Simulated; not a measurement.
# H-type WSSe bilayer (3R stacking) in a perpendicular field, part 2 of 3

Aim: how the H-type WSSe bilayer (3R stacking) screens a field along its normal, and what the field does to its bands. A positive field points along +c.

Plane-wave DFT, PBE-D3(BJ), built-in PAW.

So far. Step 2 (Relaxation): The lattice constant a goes from 3.250 to 3.220 Å.

## 3. Single point, field 0, start network

A sawtooth potential applies the field, turning back in the middle of the vacuum. With the dipole correction the typed value is the field outside the slab. The induced dipole is small, so the SCF threshold is tight.

The cell differs from the one that the last finished run ended in (c 51.560 → 27.464 Å).

Input file input.yaml:

```yaml
crystal:
  lattice:
    - [3.2202362259, 0.0, 0.0]
    - [-1.6101181129, 2.7888063778, 0.0]
    - [0.0, 0.0, 27.4644457362]
  atoms:
    - { symbol: Se, position: [0.3333333333, 0.6666666667, 0.3276964002] }
    - { symbol: W, position: [0.0, 0.0, 0.3902609338] }
    - { symbol: S, position: [0.3333333333, 0.6666666667, 0.4463001129] }
    - { symbol: Se, position: [0.6666666667, 0.3333333333, 0.5536599135] }
    - { symbol: W, position: [0.3333333333, 0.6666666667, 0.6161501713] }
    - { symbol: S, position: [0.6666666667, 0.3333333333, 0.6723035998] }
kpoints:
  mp_grid: { grid: [18, 18, 1] }
  band_path:
    path: [[0, 0, 0], [0.5, 0, 0], [0.33333333, 0.33333333, 0], [0, 0, 0]]
    npoints: 16
hamiltonian:
  xc: pbe
  dispersion: d3bj
scf:
  occupations: { method: fermi_dirac, width: 0.02585 }
  convergence: { dr2_threshold: 1.0e-10 }
efield:
  axis: 3
  dipole_correction: true
  ramp_position: 0.97
  ramp_width: 0.06
  amplitude: 0
output:
  dos: { projected: true, e_range: [-6, 5] }
  write_potential: true
  write_density: true
  volumetric_format: npy
  elf: true
```

Launch:

```console
dft run input.yaml --threads 4 --pin off --max-ram 8192MiB --backend cpu --events-out ev --progress --plain --runs-dir out
```

Numbers of over 12 decimals in the logs are rounded to 6 here.

Output:

```text
[...]
Crystal: 6 atoms, lattice volume = 246.648 Å³
Basis set: ecut = 420 eV, 4915 PW (Γ)
Bands: 44, of which v1, the nominal top of the filled ones, is band 36 counted from 1 (35 counted from 0)
Symmetry: 6 space group operations
[...]
k-points: 37 of 324 (time reversal used)
[...]
SCF iter   1: F=—  HF=-33518.273045 eV  |F-HF|=—  |Δ(HF+E_count)|=         —  Δρ=3.81e-3  dr2=9.79e-2  ethr=1.77e-3  p=-0.080 e·Å  D=-5.86e-2 V/Å  ΔV_dip=1.61 eV  dr2_dipole=1.84e-2  V_vac-E_F(+/−)=5.30/3.69 eV  ⟨swp⟩=10.1  Hψ=7476  notcnv=0  defer=7
efield: sawtooth ramp at fractional position 0.9700 (set: `efield.ramp_position`, or a place that a band, a saddle search or an elastic batch's reference lends), width 0.0600; the density the first Hamiltonian is built on has a dipole p = -0.080 e·Å; the dipole correction subtracts the counter field D = -5.86e-2 V/Å, which shifts the + side's vacuum level by +1.61 eV against the − side's; the planar-averaged density in the ramp window peaks in size at 2.5e-5 e/Å³
[...]
SCF iter   2: F=—  HF=-33518.276269 eV  |F-HF|=—  |Δ(HF+E_count)|=   3.22e-3  Δρ=2.32e-3  dr2=5.11e-2  ethr=1.36e-4  p=-0.047 e·Å  D=-3.48e-2 V/Å  ΔV_dip=0.96 eV  dr2_dipole=1.72e-2  V_vac-E_F(+/−)=5.03/4.07 eV  ⟨swp⟩=3.2  Hψ=2837  notcnv=0  defer=90
[...]
SCF iter  13: F=-33518.275120 eV  HF=-33518.275120 eV  |F-HF|=5.09e-11  |Δ(HF+E_count)|=  2.62e-10  Δρ=1.33e-7  dr2=9.29e-11  ethr=1.00e-12  p=-0.065 e·Å  D=-4.75e-2 V/Å  ΔV_dip=1.30 eV  dr2_dipole=7.69e-12  V_vac-E_F(+/−)=5.11/3.81 eV  ⟨swp⟩=9.7  Hψ=5718  notcnv=0
SCF 1 converged in 13 iterations: F = -33518.275120 eV  dr2 = 9.29e-11
[...]
NSCF: frozen V_eff on 49 k-points
efield: sawtooth ramp at fractional position 0.9700 (kept from the solve that this one continues, or follows in the run), width 0.0600; the density the first Hamiltonian is built on has a dipole p = -0.065 e·Å; the dipole correction subtracts the counter field D = -4.75e-2 V/Å, which shifts the + side's vacuum level by +1.30 eV against the − side's; the planar-averaged density in the ramp window peaks in size at 7.8e-6 e/Å³
WARN: The output density's exchange-correlation potential varies sharply where the density is thin. Do not read a vacuum level from v_tot or v_xc, or from such a field of the output density. On a cell that repeats whose density bears no net charge and no dipole along the vacuum's axis use v_es (v_loc + v_h of the components); under efield.dipole_correction with no amplitude use v_es + v_field, which holds any externa [...]
SCF converged after 13 iterations
Free energy (F): -33518.275120 eV
[...]
Internal energy: -33518.275120 eV  (E = F + TS)
E sigma→0 (E₀):  -33518.275120 eV
Fermi energy:    3.534882 eV
Dipole field:    D = -0.047514 V/Å  (p = -0.064765 e·Å, saw-weighted, corrected)
Work function:   Φ+ = 5.1131 eV   Φ− = 3.8081 eV
Levels:          The Fermi level and band energies are counted from a zero that moves with the ramp; work functions are not
[...]
--- Band table (eV; the first three rows and the last of 37) ---
  k-point 0: bands = [... 32 lower, 1.6566, 1.6566, 2.3452, 3.0253, 5.2521, 5.2521, 5.5273, 5.5273, ... 4 higher]
  k-point 1: bands = [... 32 lower, 1.5834, 1.6201, 2.3560, 2.9637, 5.2088, 5.3016, 5.3269, 5.5079, ... 4 higher]
  k-point 2: bands = [... 32 lower, 1.4035, 1.5406, 2.3105, 2.7801, 4.8892, 5.1622, 5.2399, 5.5732, ... 4 higher]
  k-point 36: bands = [... 32 lower, 0.0508, 0.4628, 2.3156, 2.8725, 4.1196, 4.6957, 5.3220, 5.8705, ... 4 higher]
```

The job ended after 21 s (4 threads of Arm Neoverse V1, shared host; peak memory 0.83 GiB; 82 s of CPU time).

This step gave:

- gap on the k-mesh: 1.065 eV
- dipole along the normal: -0.06477 e·Å
- gap along the path: 1.065 eV
- smallest direct gap along the path: 1.247 eV
- step between the vacuum levels: 1.305 eV
- ionisation energy, upper face: 5.623 eV
- electron affinity, upper face: 4.558 eV
- ionisation energy, lower face: 4.318 eV
- gap, the smaller of path and mesh: 1.065 eV

Running mean over a fixed 2.7 Å (it still follows the layers) of the planar mean; the ramp of the sawtooth is left out. Table of electron's electrostatic potential energy less the Fermi level by z:

```
z (Å)  electron's electrostatic potential energy less the Fermi level (eV)
    4                                                                 3.81
    5                                                                 3.81
    6                                                                 3.76
    7                                                                 2.78
    8                                                               -0.802
    9                                                                -5.33
   10                                                                -10.8
   11                                                                -11.6
   12                                                                -8.39
   13                                                                -2.46
   14                                                                -1.02
   15                                                                -3.60
   16                                                                -9.69
   17                                                                -10.9
   18                                                                -9.24
   19                                                                -2.24
   20                                                                 2.58
   21                                                                 4.97
   22                                                                 5.11
   23                                                                 5.11
   24                                                                 5.11
```

The density of states has structure finer than the step of the table below, so its rows give means over 0.25 eV, whole bins alone (the curve runs from -6 to 2.24 eV). Peaks (eV: height): -5.420: 14.5, -4.950: 15.4, -4.590: 9.81, -4.070: 11.1, 1.440: 9.43, 1.860: 10.4, 2.050: 11.3.

Density of states against energy, zero at the Fermi level of the run, which the smearing sets inside the gap; means over each step:

energy (eV), density of states (states/eV a cell) and a bar:
```
    -5.75        3.9 ################
    -5.50        4.3 ##################
    -5.25        2.5 ##########
    -5.00        6.7 ############################
    -4.75        4.2 ##################
    -4.50        5.2 ######################
    -4.25        3.7 ###############
    -4.00        6.3 ##########################
    -3.75        4.3 ##################
    -3.50        3.8 ################
    -3.25        5.8 ########################
    -3.00        5.0 #####################
    -2.75        6.0 #########################
    -2.50        5.2 ######################
    -2.25        3.9 ################
    -2.00        4.9 #####################
    -1.75        3.4 ##############
    -1.50        3.7 ###############
    -1.25        4.0 #################
    -1.00        1.5 ######
    -0.75        0.8 ###
    -0.50        0.1 #
    -0.25        0.0 
     0.00        0.0 
     0.25        0.0 
     0.50        0.4 ##
     0.75        2.8 ############
     1.00        2.5 ##########
     1.25        4.4 ##################
     1.50        6.9 #############################
     1.75        5.9 ########################
     2.00        7.2 ##############################
```

Projected DOS per atom over height of the atomic layer and energy from the Fermi level. Layers: Se W S Se W S from below.

Ten even steps from '_' (0.00 states/eV) to '@' (2.84 states/eV), each cell a mean:
```
..++..::@@::
..%%::..++..
::%%....==__
..++________
__::________
____________
____________
____________
________--__
__..__..**::
..==....::..
..==..--::..
::::..==----
==--::==::--
==::--..--::
::..::..::::
::::::----==
::----....::
----==..::::
......----==
------......
::::--::::::
```
Columns: height of the atomic layer (Å) from 9 to 18.5 (not evenly spaced); rows upwards: energy from the Fermi level (eV) from -5.96 to 2.23.

The electronic bands at the labelled points (eV, zero at the Fermi level of the run, which the smearing sets inside the gap):

```
  point  band 33  band 34  band 35  band 36  band 37  band 38  band 39  band 40
      Γ    -1.88    -1.88    -1.19    -0.51     1.72     1.72     1.99     1.99
halfway    -2.42    -2.22    -1.97    -1.50     0.80     1.30     1.45     1.89
      M    -2.20    -2.15    -1.62    -1.59     1.52     1.81     2.09     2.28
halfway    -3.32    -2.87    -1.57    -1.02     1.19     1.76     2.09     2.36
      K    -3.48    -3.07    -1.22    -0.66     0.58     1.16     1.79     2.34
halfway    -2.61    -2.10    -1.94    -1.37     0.56     1.14     1.42     1.80
      Γ    -1.88    -1.88    -1.19    -0.51     1.72     1.72     1.99     1.99
```

Electrostatic potential energy in the ca plane at fractional y = 0.667, with atoms of Se and S and W within 0.2 Å of it. With pseudopotentials it is smooth inside the atoms' cores, unlike the true potential.

Values in eV, 5 rows by 16 columns, each cell a mean:
```
  8   8   8   8   8   7   6   4  -7  -9   4   7   5  -7   1   2
  8   8   8   8   8   7   3  -3  -3  -5  -1   5   5  -2  -2  -8
  8   8   8   8   8   7  -7 -12  -3  -2 -30  -6   7   4 -19 -38
  8   8   8   8   8   7  -8  -9  -4  -4 -32 -10   7   5 -23 -41
  8   8   8   8   8   7  -1 -11  -2  -3 -12   2   6   2  -7 -21
```
Columns run along c (16.0 Å, from fractional 0.07 to 0.65 of the cell; values clipped at the 3rd and 97th percentile), rows up along a (3.2 Å). Atoms in or near the plane, at fractional coordinates: Se at (0.33, 0.33), S at (0.45, 0.33), W at (0.62, 0.33).

Valence density in the ca plane at fractional y = 0.667, with atoms of Se and S and W within 0.2 Å of it. It is the smooth field of the valence electrons, not physical close to the nuclei.

Ten steps, logarithmic in the rise over the least value, from '0' (0 e/Å³) to '9' (25 e/Å³), each cell a mean:
```
00000000000000000001111232211100000122211111
00000000000000000001111232211100000122211111
00000000000000000012222222222211000112222222
00000000000000000135542111233332100011124554
00000000000000001258963211233232100001135666
00000000000000001259973211232233100001135666
00000000000000000135642111233332100011124554
00000000000000000112222222222211000112222332
```
Columns run along c (16.0 Å, from fractional 0.07 to 0.65 of the cell), rows up along a (3.2 Å). Atoms in or near the plane, at fractional coordinates: Se at (0.33, 0.33), S at (0.45, 0.33), W at (0.62, 0.33).

ELF in the ca plane at fractional y = 0.667, with atoms of Se and S and W within 0.2 Å of it. It is the smooth field of the valence electrons, not physical close to the nuclei.

Values, 5 rows by 16 columns, each cell a mean:
```
0.00 0.00 0.00 0.01 0.08 0.26 0.23 0.29 0.23 0.17 0.18 0.71 0.63 0.33 0.55 0.75
0.00 0.00 0.00 0.06 0.38 0.59 0.45 0.23 0.50 0.54 0.16 0.59 0.56 0.29 0.43 0.65
0.00 0.00 0.02 0.30 0.81 0.64 0.61 0.29 0.64 0.76 0.33 0.20 0.32 0.57 0.42 0.25
0.00 0.00 0.02 0.36 0.85 0.51 0.56 0.30 0.52 0.68 0.39 0.11 0.29 0.48 0.46 0.16
0.00 0.00 0.01 0.14 0.62 0.73 0.58 0.24 0.67 0.75 0.19 0.44 0.46 0.40 0.37 0.51
```
Columns run along c (16.0 Å, from fractional 0.13 to 0.71 of the cell), rows up along a (3.2 Å). Atoms in or near the plane, at fractional coordinates: Se at (0.33, 0.33), S at (0.45, 0.33), W at (0.62, 0.33).

The gap is 1.06 eV, with the valence edge 5.62 eV and the conduction edge 4.56 eV under the upper vacuum level. Spin-orbit coupling, left out in this run, matters for the bands of elements this heavy.

## 4. Single point, field 0.05 V/Å

Edit input.yaml of step 3 so:

```diff
@@ -28,5 +28,4 @@
   ramp_width: 0.06
-  amplitude: 0
+  amplitude: 0.05
 output:
-  dos: { projected: true, e_range: [-6, 5] }
   write_potential: true
@@ -34,2 +33 @@
   volumetric_format: npy
-  elf: true
```

Output:

```text
[...]
Crystal: 6 atoms, lattice volume = 246.648 Å³
Basis set: ecut = 420 eV, 4915 PW (Γ)
Bands: 44, of which v1, the nominal top of the filled ones, is band 36 counted from 1 (35 counted from 0)
Symmetry: 6 space group operations
[...]
k-points: 37 of 324 (time reversal used)
[...]
k-point 0: bands = [... 32 lower, 1.6744, 1.6744, 2.3445, 3.0337, 5.2316, 5.2316, 5.5022, 5.5022, ... 4 higher]
  k-point 1: bands = [... 32 lower, 1.6010, 1.6341, 2.3559, 2.9730, 5.1872, 5.2816, 5.3015, 5.4824, ... 4 higher]
  k-point 2: bands = [... 32 lower, 1.4208, 1.5484, 2.3078, 2.7931, 4.8624, 5.1440, 5.2183, 5.5885, ... 4 higher]
  k-point 36: bands = [... 32 lower, 0.0398, 0.4818, 2.2925, 2.8903, 4.0968, 4.7139, 5.3012, 5.8881, ... 4 higher]
[key lines of the parts left out:]
SCF converged after 15 iterations
Free energy (F): -33518.272549 eV
Fermi energy:    3.528590 eV
Dipole field:    D = -0.027941 V/Å  (p = -0.038085 e·Å, saw-weighted, corrected)
```

Run time: 22 s. Hardware: 4 threads; peak memory 0.81 GiB; 87 s of CPU time.

The dipole is -0.0381 e·Å, 0.0267 e·Å from its value without field, and the gap 1.035 eV.

## 5. Single point, field -0.05 V/Å

Edit input.yaml of step 4 so:

```diff
@@ -28,3 +28,3 @@
   ramp_width: 0.06
-  amplitude: 0.05
+  amplitude: -0.05
 output:
```

Output:

```text
[...]
Crystal: 6 atoms, lattice volume = 246.648 Å³
Basis set: ecut = 420 eV, 4915 PW (Γ)
Bands: 44, of which v1, the nominal top of the filled ones, is band 36 counted from 1 (35 counted from 0)
Symmetry: 6 space group operations
[...]
k-points: 37 of 324 (time reversal used)
[...]
k-point 0: bands = [... 32 lower, 1.6387, 1.6387, 2.3451, 3.0176, 5.2724, 5.2724, 5.5524, 5.5524, ... 4 higher]
  k-point 1: bands = [... 32 lower, 1.5655, 1.6058, 2.3553, 2.9553, 5.2300, 5.3213, 5.3521, 5.5333, ... 4 higher]
  k-point 2: bands = [... 32 lower, 1.3860, 1.5325, 2.3125, 2.7678, 4.9155, 5.1799, 5.2612, 5.5578, ... 4 higher]
  k-point 36: bands = [... 32 lower, 0.0628, 0.4435, 2.3386, 2.8545, 4.1423, 4.6773, 5.3425, 5.8527, ... 4 higher]
[key lines of the parts left out:]
SCF converged after 15 iterations
Free energy (F): -33518.279025 eV
Fermi energy:    3.541251 eV
Dipole field:    D = -0.067082 V/Å  (p = -0.091436 e·Å, saw-weighted, corrected)
```

It took 22 s on 4 threads; peak memory 0.81 GiB.

The dipole is -0.0914 e·Å, -0.0267 e·Å from its value without field, and the gap 1.093 eV.

## 6. Single point, field 0.1 V/Å

Edit input.yaml of step 5 so:

```diff
@@ -26,5 +26,5 @@
   dipole_correction: true
-  ramp_position: 0.97
-  ramp_width: 0.06
-  amplitude: -0.05
+  ramp_position: 0.9545
+  ramp_width: 0.0856
+  amplitude: 0.1
 output:
```

Output:

```text
[...]
Crystal: 6 atoms, lattice volume = 246.648 Å³
Basis set: ecut = 420 eV, 4915 PW (Γ)
Bands: 44, of which v1, the nominal top of the filled ones, is band 36 counted from 1 (35 counted from 0)
Symmetry: 6 space group operations
[...]
k-points: 37 of 324 (time reversal used)
[...]
k-point 0: bands = [... 32 lower, 1.6999, 1.6999, 2.3511, 3.0508, 5.2189, 5.2189, 5.4850, 5.4850, ... 4 higher]
  k-point 1: bands = [... 32 lower, 1.6264, 1.6558, 2.3631, 2.9910, 5.1735, 5.2695, 5.2841, 5.4649, ... 4 higher]
  k-point 2: bands = [... 32 lower, 1.4458, 1.5638, 2.3126, 2.8149, 4.8433, 5.1335, 5.2046, 5.6047, ... 4 higher]
  k-point 36: bands = [... 32 lower, 0.0380, 0.5088, 2.2773, 2.9159, 4.0819, 4.7399, 5.2882, 5.9134, ... 4 higher]
[key lines of the parts left out:]
SCF converged after 15 iterations
Free energy (F): -33518.271311 eV
Fermi energy:    3.530395 eV
Dipole field:    D = -0.008366 V/Å  (p = -0.011403 e·Å, saw-weighted, corrected)
```

Wall time 22 s (4 threads); peak memory 0.81 GiB.

The dipole is -0.0114 e·Å, 0.0534 e·Å from its value without field, and the gap 1.004 eV.

## 7. Atoms held, field -0.1 V/Å

Edit input.yaml of step 6 so:

```diff
@@ -28,3 +28,3 @@
   ramp_width: 0.0856
-  amplitude: 0.1
+  amplitude: -0.1
 output:
```

Output:

```text
[...]
Crystal: 6 atoms, lattice volume = 246.648 Å³
Basis set: ecut = 420 eV, 4915 PW (Γ)
Bands: 44, of which v1, the nominal top of the filled ones, is band 36 counted from 1 (35 counted from 0)
Symmetry: 6 space group operations
[...]
k-points: 37 of 324 (time reversal used)
[...]
k-point 0: bands = [... 32 lower, 1.6195, 1.6195, 2.3431, 3.0098, 5.2916, 5.2916, 5.5763, 5.5763, ... 4 higher]
  k-point 1: bands = [... 32 lower, 1.5464, 1.5903, 2.3528, 2.9466, 5.2500, 5.3399, 5.3761, 5.5575, ... 4 higher]
  k-point 2: bands = [... 32 lower, 1.3673, 1.5233, 2.3127, 2.7554, 4.9405, 5.1961, 5.2812, 5.5414, ... 4 higher]
  k-point 36: bands = [... 32 lower, 0.0748, 0.4231, 2.3605, 2.8352, 4.1639, 4.6577, 5.3617, 5.8336, ... 4 higher]
[key lines of the parts left out:]
SCF converged after 15 iterations
Free energy (F): -33518.284263 eV
Fermi energy:    3.546662 eV
Dipole field:    D = -0.086632 V/Å  (p = -0.118084 e·Å, saw-weighted, corrected)
```

Run time: 23 s. Hardware: 4 threads; peak memory 0.81 GiB; 88 s of CPU time.

The dipole is -0.118 e·Å, -0.0533 e·Å from its value without field, and the gap 1.120 eV.

## 8. Atoms held, field 0.2 V/Å

Edit input.yaml of step 7 so:

```diff
@@ -28,3 +28,3 @@
   ramp_width: 0.0856
-  amplitude: -0.1
+  amplitude: 0.2
 output:
```

Output:

```text
[...]
Crystal: 6 atoms, lattice volume = 246.648 Å³
Basis set: ecut = 420 eV, 4915 PW (Γ)
Bands: 44, of which v1, the nominal top of the filled ones, is band 36 counted from 1 (35 counted from 0)
Symmetry: 6 space group operations
[...]
k-points: 37 of 324 (time reversal used)
[...]
k-point 0: bands = [... 32 lower, 1.7386, 1.7386, 2.3506, 3.0753, 5.1816, 5.1816, 5.4388, 5.4388, ... 4 higher]
  k-point 1: bands = [... 32 lower, 1.6649, 1.6866, 2.3642, 3.0173, 5.1334, 5.2332, 5.2372, 5.4180, ... 4 higher]
  k-point 2: bands = [... 32 lower, 1.4836, 1.5819, 2.3096, 2.8485, 4.7925, 5.1001, 5.1649, 5.5637, ... 4 higher]
  k-point 36: bands = [... 32 lower, 0.0264, 0.5504, 2.2350, 2.9547, 4.0403, 4.7794, 5.2499, 5.9515, ... 4 higher]
[key lines of the parts left out:]
SCF converged after 16 iterations
Free energy (F): -33518.272841 eV
Fermi energy:    3.522663 eV
Dipole field:    D = 0.030823 V/Å  (p = 0.042014 e·Å, saw-weighted, corrected)
```

Wall time 23 s (4 threads); peak memory 0.8 GiB; 91 s of CPU time.

The dipole is 0.0420 e·Å, 0.107 e·Å from its value without field, and the gap 0.939 eV.

## 9. Atoms held, field -0.2 V/Å

Edit input.yaml of step 8 so:

```diff
@@ -28,3 +28,3 @@
   ramp_width: 0.0856
-  amplitude: 0.2
+  amplitude: -0.2
 output:
```

Output:

```text
[...]
Crystal: 6 atoms, lattice volume = 246.648 Å³
Basis set: ecut = 420 eV, 4915 PW (Γ)
Bands: 44, of which v1, the nominal top of the filled ones, is band 36 counted from 1 (35 counted from 0)
Symmetry: 6 space group operations
[...]
k-points: 37 of 324 (time reversal used)
[...]
k-point 0: bands = [... 32 lower, 1.5779, 1.5779, 2.3337, 2.9940, 5.3267, 5.3267, 5.6214, 5.6214, ... 4 higher]
  k-point 1: bands = [... 32 lower, 1.5051, 1.5559, 2.3425, 2.9296, 5.2867, 5.3738, 5.4212, 5.6030, ... 4 higher]
  k-point 2: bands = [... 32 lower, 1.3266, 1.5019, 2.3075, 2.7314, 4.9866, 5.2238, 5.3178, 5.5062, ... 4 higher]
  k-point 36: bands = [... 32 lower, 0.0985, 0.3792, 2.4014, 2.7935, 4.2042, 4.6152, 5.3966, 5.7920, ... 4 higher]
[key lines of the parts left out:]
SCF converged after 15 iterations
Free energy (F): -33518.298737 eV
Fermi energy:    3.554935 eV
Dipole field:    D = -0.125751 V/Å  (p = -0.171406 e·Å, saw-weighted, corrected)
```

Run time: 23 s. Hardware: 4 threads; peak memory 0.81 GiB; 89 s of CPU time.

The dipole is -0.171 e·Å, -0.107 e·Å from its value without field, and the gap 1.169 eV.

(Part 2 of 3 ends here.)

[Logs are printed without paths, hosts, clocks, repeated set-up lines and the standing remarks that a program may print on its own settings, such as how far it seeks lower states.]

[Hosts, paths, dates, database ids (printed as entryN), source tags and the programs' standing remarks are cut or masked in the printed files.]

[Maps of the electrostatic potential energy from the program leave out the sawtooth potential of an applied field or a dipole correction, so their vacuum need not be flat; planar profiles and work functions include it.]
